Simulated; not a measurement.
# Electron scattering at the twin(10-11) boundary in hcp Ru with vacancy (substitutional)

Wanted: what the twin(10-11) boundary in hcp Ru with vacancy (substitutional) costs an interconnect.

Program: an electronic-structure code. Level of theory: plane-wave DFT, PBE, PAW files; relaxation of a bicrystal slab with its lowest layers held; PAW set soft_1, in the first sound run; inputs show where later runs differ. Results are calculated unless marked as measured.

**1. The starting structure**

The cell holds 19 atoms: 19 Ru. Its edges and angles: a = 5.065 Å, b = 2.706 Å, c = 30.186 Å, α = 90.0°, β = 90.0°, γ = 74.5°. It derives from Ru. built on the (1 0 1) plane; 2 overlapping atoms removed and the grains opened by 0 Å. Vacuum lies along c.

**2. Relaxing the bicrystal**

The boundary is built by mirroring the lower grain in the boundary plane and removing any atoms that overlap; then the vacancy is put in at the boundary. A thin bicrystal slab is relaxed first, with the lowest layers held and the upper grain free to shift and open.

File input.yaml:

```yaml
crystal:
  lattice:
    - [5.0651773167, 0.0, 0.0]
    - [0.7227144463, 2.6074963987, 0.0]
    - [0.0, 0.0, 30.1856688041]
  atoms:
    - { symbol: Ru, position: [0.671864908, 0.4557342127, 0.1656415179] }
    - { symbol: Ru, position: [0.1334538702, 0.7249397315, 0.1769913154] }
    - { symbol: Ru, position: [0.441398681, 0.0709673262, 0.233740303] }
    - { symbol: Ru, position: [0.9029876432, 0.340172845, 0.2450901005] }
    - { symbol: Ru, position: [0.210932454, 0.6862004397, 0.301839088] }
    - { symbol: Ru, position: [0.6725214162, 0.9554059585, 0.3131888855] }
    - { symbol: Ru, position: [0.980466227, 0.3014335532, 0.3699378731] }
    - { symbol: Ru, position: [0.4420551892, 0.570639072, 0.3812876706] }
    - { symbol: Ru, position: [0.75, 0.9166666667, 0.4380366582] }
    - { symbol: Ru, position: [0.4420551892, 0.570639072, 0.5174852407] }
    - { symbol: Ru, position: [0.980466227, 0.3014335532, 0.5288350382] }
    - { symbol: Ru, position: [0.6725214162, 0.9554059585, 0.5855840258] }
    - { symbol: Ru, position: [0.210932454, 0.6862004397, 0.5969338233] }
    - { symbol: Ru, position: [0.9029876432, 0.340172845, 0.6536828109] }
    - { symbol: Ru, position: [0.441398681, 0.0709673262, 0.6650326084] }
    - { symbol: Ru, position: [0.1334538702, 0.7249397315, 0.7217815959] }
    - { symbol: Ru, position: [0.671864908, 0.4557342127, 0.7331313934] }
    - { symbol: Ru, position: [0.3639200972, 0.109706618, 0.789880381] }
    - { symbol: Ru, position: [0.902331135, 0.8405010992, 0.8012301785] }
kpoints:
  mp_grid: { grid: [9, 9, 1] }
hamiltonian:
  xc: pbe
  pseudopotentials: { kind: paw, paw: { folder: soft_1 } }
scf:
  occupations: { method: fermi_dirac, width: 0.1 }
relax:
  f_tol: 0.03
  max_steps: 80
  constraints: [{ sites: [0, 1, 2, 3] }]
```

Started as:

```
dft run input.yaml --threads 4 --pin off --max-ram 15360MiB --backend cpu --events-out ev --progress --plain --runs-dir out
```

Numbers of over 12 decimals in the logs are rounded to 6 here.

The program printed:

```text
Engine: dft, aarch64-unknown-linux-gnu
Pseudopotentials: kind: paw
Pseudopotential: Ru, paw, valence charge 16, recommended cutoff 420 eV (normal), soft_1/Ru.paw
Functional definition: PBE
  parameter kappa = 0.804
  parameter beta = 0.066725
  exchange = pbe_x(kappa = kappa, mu = beta*pi^2/3)
  correlation = pbe_c(beta = beta)
Crystal: 19 atoms, lattice volume = 398.675 Å³
Basis set: ecut = 420 eV, 7873 PW (Γ), exchange–correlation on 72×40×432 points (8 copies of the dense FFT grid, shifted against one another)
Bands: 183, of which v1, the nominal top of the filled ones, is band 152 counted from 1 (151 counted from 0)
Symmetry: 2 space group operations
Space group: Cm (ITA 8), of the structure as read, at distance tolerance 7.4e-5 Å
k-points: 25 of 81 (time reversal used)
Non-local potential: Ru, projectors of the file, l = 0: 3, l = 1: 2, l = 2: 2, l = 3: 1
PAW form: soft (Blöchl's): semilocal exchange-correlation on the pseudo side does not see the compensation charge
PAW one-centre angular grid: Ru, 590 points (default); XC on 64 Gauss nodes
Initial density: superposition of atomic densities (neutral atoms: chi_scale 0, normalization atom)
Initial wavefunctions: pseudopotential atomic-orbital guess
Functional: x = pbe(κ = 0.804, μ = 0.219515), c = pbe(β = 0.066725)
SCF iter   1: F=—  HF=-111699.838089 eV  |F-HF|=—  |Δ(HF+E_count)|=         —  Δρ=9.48e-2  dr2=5.37e1  ethr=3.10e-3  ⟨swp⟩=7.4  Hψ=17334  notcnv=0  defer=6
preconditioner: auto → LDOS  [metal: Δε(μ)=0.006 eV  Ē_g=4.857 eV  σ=0.100 eV  W_gap=0.02  n_scr=108 (ndim 8)  ℏωp=22.9 eV  f_vac=0.272  D(μ)=19.49/eV (n_scr^D=176)  β→1.0]
SCF iter   2: F=—  HF=-111701.495745 eV  |F-HF|=—  |Δ(HF+E_count)|=    1.66e0  Δρ=9.98e-2  dr2=4.82e1  ethr=3.10e-3  ⟨swp⟩=4.0  Hψ=12663  notcnv=0  defer=20
SCF iter   3: F=—  HF=-111687.939549 eV  |F-HF|=—  |Δ(HF+E_count)|=    1.36e1  Δρ=6.89e-3  dr2=2.43e-1  ethr=3.10e-3  ⟨swp⟩=3.0  Hψ=11466  notcnv=0  defer=33
SCF iter   4: F=—  HF=-111687.922327 eV  |F-HF|=—  |Δ(HF+E_count)|=   1.72e-2  Δρ=3.23e-3  dr2=9.31e-2  ethr=7.99e-5  ⟨swp⟩=3.6  Hψ=11280  notcnv=0  defer=33
SCF iter   5: F=—  HF=-111687.906427 eV  |F-HF|=—  |Δ(HF+E_count)|=   1.59e-2  Δρ=1.06e-3  dr2=1.06e-2  ethr=3.06e-5  ⟨swp⟩=2.0  Hψ=6499  notcnv=0  defer=33
SCF iter   6: F=—  HF=-111687.908477 eV  |F-HF|=—  |Δ(HF+E_count)|=   2.05e-3  Δρ=3.91e-4  dr2=1.51e-3  ethr=3.49e-6  ⟨swp⟩=2.3  Hψ=7189  notcnv=0  defer=33
SCF iter   7: F=—  HF=-111687.908634 eV  |F-HF|=—  |Δ(HF+E_count)|=   1.57e-4  Δρ=1.18e-4  dr2=1.29e-4  ethr=4.96e-7  ⟨swp⟩=2.4  Hψ=7005  notcnv=0  defer=33
SCF iter   8: F=-111687.908624 eV  HF=-111687.908627 eV  |F-HF|=3.10e-6  |Δ(HF+E_count)|=   6.65e-6  Δρ=4.63e-5  dr2=1.80e-5  ethr=7.40e-9  ⟨swp⟩=3.4  Hψ=18910  notcnv=0
SCF 1 converged in 8 iterations: F = -111687.908624 eV  dr2 = 1.80e-5
  greatest PAW one-centre occupation: 1.000 electrons in one spin orbital (limit 2), on the Ru atom at site 4 (counted from 0), in its partial waves of l = 0
relax step   1: F+E_penalty+E_count = -111687.90862377 eV  Δ(F+E_penalty+E_count) = +0.000e0 eV  max|allowed force component| = 9.916e-1 eV/Å  Δτ_max = 0.0000 Å  (8 SCF iters, dr2 threshold 2.25e-5 eV, accepted)
Initial density: handed on by an earlier stage of this run
Initial wavefunctions: those handed on with the density
iter 1 solved again at ethr=2.69e-3 eV; its pass at ethr=3.10e-3 eV (dr2=8.17e0 eV) is discarded
SCF iter   1: F=—  HF=-111688.879562 eV  |F-HF|=—  |Δ(HF+E_count)|=         —  Δρ=1.86e-2  dr2=8.23e0  ethr=2.69e-3  ⟨swp⟩=1.0  Hψ=17086  notcnv=0  defer=12
preconditioner: auto → LDOS  [metal: Δε(μ)=0.002 eV  Ē_g=4.413 eV  σ=0.100 eV  W_gap=0.01  n_scr=108 (ndim 8)  ℏωp=22.9 eV  f_vac=0.273  D(μ)=22.05/eV (n_scr^D=230)  β→1.0]
SCF iter   2: F=—  HF=-111688.700485 eV  |F-HF|=—  |Δ(HF+E_count)|=   1.79e-1  Δρ=7.74e-3  dr2=3.12e-1  ethr=2.69e-3  ⟨swp⟩=2.0  Hψ=5009  notcnv=0  defer=12
SCF iter   3: F=—  HF=-111688.651094 eV  |F-HF|=—  |Δ(HF+E_count)|=   4.94e-2  Δρ=4.22e-3  dr2=1.30e-1  ethr=1.03e-4  ⟨swp⟩=3.0  Hψ=9927  notcnv=0  defer=22
SCF iter   4: F=—  HF=-111688.621309 eV  |F-HF|=—  |Δ(HF+E_count)|=   2.98e-2  Δρ=7.66e-4  dr2=4.35e-3  ethr=4.27e-5  ⟨swp⟩=2.7  Hψ=8439  notcnv=0  defer=22
SCF iter   5: F=—  HF=-111688.621252 eV  |F-HF|=—  |Δ(HF+E_count)|=   5.72e-5  Δρ=2.16e-4  dr2=2.57e-4  ethr=1.43e-6  ⟨swp⟩=2.9  Hψ=8207  notcnv=0  defer=23
SCF iter   6: F=-111688.621280 eV  HF=-111688.621280 eV  |F-HF|=7.37e-7  |Δ(HF+E_count)|=   2.77e-5  Δρ=7.30e-5  dr2=2.04e-5  ethr=2.02e-8  ⟨swp⟩=3.2  Hψ=18106  notcnv=0
SCF 2 converged in 6 iterations: F = -111688.621280 eV  dr2 = 2.04e-5
  greatest PAW one-centre occupation: 1.000 electrons in one spin orbital (limit 2), on the Ru atom at site 16 (counted from 0), in its partial waves of l = 0
relax step   2: F+E_penalty+E_count = -111688.62128045 eV  Δ(F+E_penalty+E_count) = -7.127e-1 eV  max|allowed force component| = 6.697e-1 eV/Å  Δτ_max = 0.1954 Å  (6 SCF iters, dr2 threshold 6.15e-5 eV, accepted)
SCF iter   1: F=—  HF=-111689.433779 eV  |F-HF|=—  |Δ(HF+E_count)|=         —  Δρ=2.30e-2  dr2=1.85e1  ethr=3.10e-3  ⟨swp⟩=5.7  Hψ=12493  notcnv=0  defer=11
preconditioner: auto → LDOS  [metal: Δε(μ)=0.013 eV  Ē_g=4.435 eV  σ=0.100 eV  W_gap=0.03  n_scr=108 (ndim 8)  ℏωp=22.9 eV  f_vac=0.278  D(μ)=21.71/eV (n_scr^D=230)  β→1.0]
SCF iter   2: F=—  HF=-111689.182681 eV  |F-HF|=—  |Δ(HF+E_count)|=   2.51e-1  Δρ=1.09e-2  dr2=7.09e-1  ethr=3.10e-3  ⟨swp⟩=2.0  Hψ=6533  notcnv=0  defer=22
SCF iter   3: F=—  HF=-111689.096033 eV  |F-HF|=—  |Δ(HF+E_count)|=   8.66e-2  Δρ=6.98e-3  dr2=4.01e-1  ethr=2.33e-4  ⟨swp⟩=3.0  Hψ=10497  notcnv=0  defer=22
SCF iter   4: F=—  HF=-111689.022858 eV  |F-HF|=—  |Δ(HF+E_count)|=   7.32e-2  Δρ=9.65e-4  dr2=8.61e-3  ethr=1.32e-4  ⟨swp⟩=2.0  Hψ=8171  notcnv=0  defer=22
SCF iter   5: F=—  HF=-111689.021408 eV  |F-HF|=—  |Δ(HF+E_count)|=   1.45e-3  Δρ=2.63e-4  dr2=8.35e-4  ethr=2.83e-6  ⟨swp⟩=3.0  Hψ=8547  notcnv=0  defer=22
SCF iter   6: F=—  HF=-111689.021494 eV  |F-HF|=—  |Δ(HF+E_count)|=   8.63e-5  Δρ=9.16e-5  dr2=4.70e-5  ethr=2.75e-7  ⟨swp⟩=1.9  Hψ=5969  notcnv=0  defer=22
SCF iter   7: F=-111689.021518 eV  HF=-111689.021521 eV  |F-HF|=2.85e-6  |Δ(HF+E_count)|=   2.69e-5  Δρ=2.80e-5  dr2=6.02e-6  ethr=9.22e-9  ⟨swp⟩=5.0  Hψ=16100  notcnv=0
SCF 3 converged in 7 iterations: F = -111689.021518 eV  dr2 = 6.02e-6
relax step   3: F+E_penalty+E_count = -111689.02151837 eV  Δ(F+E_penalty+E_count) = -4.002e-1 eV  max|allowed force component| = 4.004e-1 eV/Å  Δτ_max = 0.1949 Å  (7 SCF iters, dr2 threshold 2.80e-5 eV, accepted)
[...]
relax step   4: F+E_penalty+E_count = -111689.31079003 eV  Δ(F+E_penalty+E_count) = -2.893e-1 eV  max|allowed force component| = 4.544e-1 eV/Å  Δτ_max = 0.2000 Å  (7 SCF iters, dr2 threshold 5.73e-5 eV, accepted)
[...]
relax step   5: F+E_penalty+E_count = -111689.52380054 eV  Δ(F+E_penalty+E_count) = -2.130e-1 eV  max|allowed force component| = 1.521e-1 eV/Å  Δτ_max = 0.1949 Å  (7 SCF iters, dr2 threshold 7.38e-5 eV, accepted)
[...]
relax step   6: F+E_penalty+E_count = -111689.61995485 eV  Δ(F+E_penalty+E_count) = -9.615e-2 eV  max|allowed force component| = 1.103e-1 eV/Å  Δτ_max = 0.2000 Å  (8 SCF iters, dr2 threshold 2.60e-6 eV, accepted)
[...]
relax step   7: F+E_penalty+E_count = -111689.63046198 eV  Δ(F+E_penalty+E_count) = -1.051e-2 eV  max|allowed force component| = 9.866e-2 eV/Å  Δτ_max = 0.0779 Å  (7 SCF iters, dr2 threshold 1.37e-6 eV, accepted)
[...]
relax step   8: F+E_penalty+E_count = -111689.63124495 eV  Δ(F+E_penalty+E_count) = -7.830e-4 eV  max|allowed force component| = 2.998e-2 eV/Å  Δτ_max = 0.0229 Å  (5 SCF iters, dr2 threshold 5.12e-6 eV, accepted)
iter 1 solved again at ethr=3.81e-10 eV; its pass at ethr=3.10e-3 eV (dr2=1.16e-6 eV) is discarded
SCF iter   1: F=—  HF=-111689.631235 eV  |F-HF|=—  |Δ(HF+E_count)|=         —  Δρ=1.73e-5  dr2=1.16e-6  ethr=3.81e-10  ⟨swp⟩=2.5  Hψ=11193  notcnv=0  defer=27
preconditioner: auto → LDOS  [metal: Δε(μ)=0.009 eV  Ē_g=4.580 eV  σ=0.100 eV  W_gap=0.02  n_scr=108 (ndim 8)  ℏωp=22.9 eV  f_vac=0.300  D(μ)=20.41/eV (n_scr^D=192)  β→1.0]
SCF iter   2: F=—  HF=-111689.631246 eV  |F-HF|=—  |Δ(HF+E_count)|=   1.09e-5  Δρ=6.52e-6  dr2=2.85e-7  ethr=3.80e-10  ⟨swp⟩=2.5  Hψ=7871  notcnv=0  defer=27
SCF iter   3: F=—  HF=-111689.631246 eV  |F-HF|=—  |Δ(HF+E_count)|=   7.45e-8  Δρ=6.28e-6  dr2=3.90e-7  ethr=3.29e-11  ⟨swp⟩=5.8  Hψ=18651  notcnv=0
SCF iter   4: F=-111689.631246 eV  HF=-111689.631246 eV  |F-HF|=5.53e-10  |Δ(HF+E_count)|=   9.17e-8  Δρ=9.79e-7  dr2=6.33e-9  ethr=3.29e-11  ⟨swp⟩=3.1  Hψ=18718  notcnv=0
SCF 9 converged in 4 iterations: F = -111689.631246 eV  dr2 = 6.33e-9
relax step   9: F+E_penalty+E_count = -111689.63124557 eV  Δ(F+E_penalty+E_count) = -6.200e-7 eV  max|allowed force component| = 2.984e-2 eV/Å  Δτ_max = 0.0000 Å  (4 SCF iters, accepted)
SCF converged after 4 iterations
Free energy (F): -111689.631246 eV
Harris-Foulkes:  -111689.631246 eV  (|F-HF|=5.53e-10)
Internal energy: -111688.960313 eV  (E = F + TS)
E sigma→0 (E₀):  -111689.295779 eV
Entropy (-TS):   -0.670932 eV (-35.312 meV/atom)
Fermi energy:    13.394828 eV
--- Per-component energies (eV) ---
  E_band       = -4047.925692
  E_kinetic    = 8725.358386
  E_local      = -374278.209359  (includes V_loc(G=0)·N_el)
  E_nonlocal   = 7850.513325
  E_hartree    = 181581.563523
  E_xc         = -3219.379175
  E_vxc        = -4070.052090  (∫ρ·V_xc dr)
  E_paw        = -66531.311168  (= ΣΔE_a)
  E_vpaw       = -5438.689893  (= ΣTr[D̂ρ^β])
  E_aug_tail   = 0.012094  (compensation charges beyond the density's cutoff)
  E_ewald      = 134182.492060
  E_smearing   = -0.670932  (= −TS)
  E_closure    = -0.000000  (closes the sum)
  Σ components = -111689.631246   (vs F -111689.631246, Δ=0.00e0)
--- Forces (eV/Å), atoms counted from 1 ---
  atom   1  Ru     0.13369356    -0.03705557     0.92676501
  atom   2  Ru    -0.20872848     0.05785285     0.21929242
  atom   3  Ru     0.26084356    -0.07229748    -0.46224006
  atom   4  Ru    -0.18592557     0.05153261    -0.68726020
  atom   5  Ru    -0.00260935     0.00072323    -0.00159975
  atom   6  Ru    -0.00171451     0.00047521     0.00017844
  atom   7  Ru    -0.00434239     0.00120357     0.00173048
  atom   8  Ru    -0.00133782     0.00037080     0.00380442
  atom   9  Ru     0.00543121    -0.00150536    -0.00366489
  atom  10  Ru     0.00010224    -0.00002834    -0.00211019
  atom  11  Ru     0.00086085    -0.00023860    -0.00009024
  atom  12  Ru     0.00066756    -0.00018503     0.00276604
  atom  13  Ru    -0.00107064     0.00029675    -0.00372712
  atom  14  Ru     0.00884953    -0.00245281    -0.00339845
  atom  15  Ru     0.00088238    -0.00024457    -0.01417234
  atom  16  Ru    -0.00212514     0.00058902    -0.00580808
  atom  17  Ru     0.00368683    -0.00102187     0.00436708
  atom  18  Ru    -0.00955799     0.00264917    -0.00470718
  atom  19  Ru     0.00246744    -0.00068390     0.02984478
  max |Σ_I F_I| component: 7.33e-5 eV/Å
--- Relaxed structure (9 steps of the walk, 9 accepted, 0 SCFs on fresh bases) ---
  F+E_penalty+E_count = -111689.63124557 eV   max|allowed force component| = 2.984e-2 eV/Å
  atoms:
    - { symbol: Ru, position: [0.671864908, 0.455734, 0.165642] }
    - { symbol: Ru, position: [0.1334538702, 0.724940, 0.176991] }
    - { symbol: Ru, position: [0.441399, 0.070967, 0.233740] }
    - { symbol: Ru, position: [0.9029876432, 0.340173, 0.245090] }
    - { symbol: Ru, position: [0.210926, 0.686204, 0.302144] }
    - { symbol: Ru, position: [0.663811, 0.959761, 0.314685] }
    - { symbol: Ru, position: [0.980428, 0.301453, 0.368906] }
    - { symbol: Ru, position: [0.440725, 0.571304, 0.385117] }
    - { symbol: Ru, position: [0.807381, 0.887976, 0.435173] }
    - { symbol: Ru, position: [0.443030, 0.570152, 0.485759] }
    - { symbol: Ru, position: [0.984562, 0.299386, 0.501086] }
    - { symbol: Ru, position: [0.667641, 0.957846, 0.555505] }
    - { symbol: Ru, position: [0.213447, 0.684943, 0.568531] }
    - { symbol: Ru, position: [0.904076, 0.339629, 0.624873] }
    - { symbol: Ru, position: [0.442636, 0.070349, 0.636343] }
    - { symbol: Ru, position: [0.135956, 0.723689, 0.694593] }
    - { symbol: Ru, position: [0.676483, 0.453425, 0.705456] }
    - { symbol: Ru, position: [0.362904, 0.110215, 0.761016] }
    - { symbol: Ru, position: [0.907490, 0.837922, 0.770421] }
```

Wall time 10 min (4 threads of Arm Neoverse V1, shared host); peak memory 2.3 GiB.

Relaxation path:

```csv
step,energy less that of the first step (eV),largest force component (eV/Å)
1,0.0000,0.9916
2,-0.7127,0.6697
3,-1.1129,0.4004
4,-1.4022,0.4544
5,-1.6152,0.1521
6,-1.7113,0.1103
7,-1.7218,0.0987
8,-1.7226,0.0300
9,-1.7226,0.0298
```

Forces are held to the 2 operations that the run works with; a distortion that breaks them can't arise in this run.

The atoms that moved most (Å):

```csv
atom,dx,dy,dz,length
Ru10,0.005,-0.001,-0.958,0.958
Ru19,0.024,-0.007,-0.930,0.930
Ru12,-0.023,0.006,-0.908,0.908
Ru18,-0.005,0.001,-0.871,0.871
Ru14,0.005,-0.001,-0.870,0.870
Ru15,0.006,-0.002,-0.866,0.866
Ru13,0.012,-0.003,-0.857,0.857
Ru11,0.019,-0.005,-0.838,0.838
```

Numbers from this step:

```
free energy             : -111689.6312 eV
energy at zero smearing : -111689.2958 eV
Fermi energy            : 13.39 eV
```

The largest force component on a free atom ends at 0.030 eV/Å, under the tolerance of 0.03, after 9 steps.

[end of part 1 of 2]

[Logs are printed without paths, hosts, clocks, repeated set-up lines and the standing remarks that a program may print on its own settings, such as how far it seeks lower states.]

[Hosts, paths, dates, database ids (printed as entryN), source tags and the programs' standing remarks are cut or masked in the printed files.]
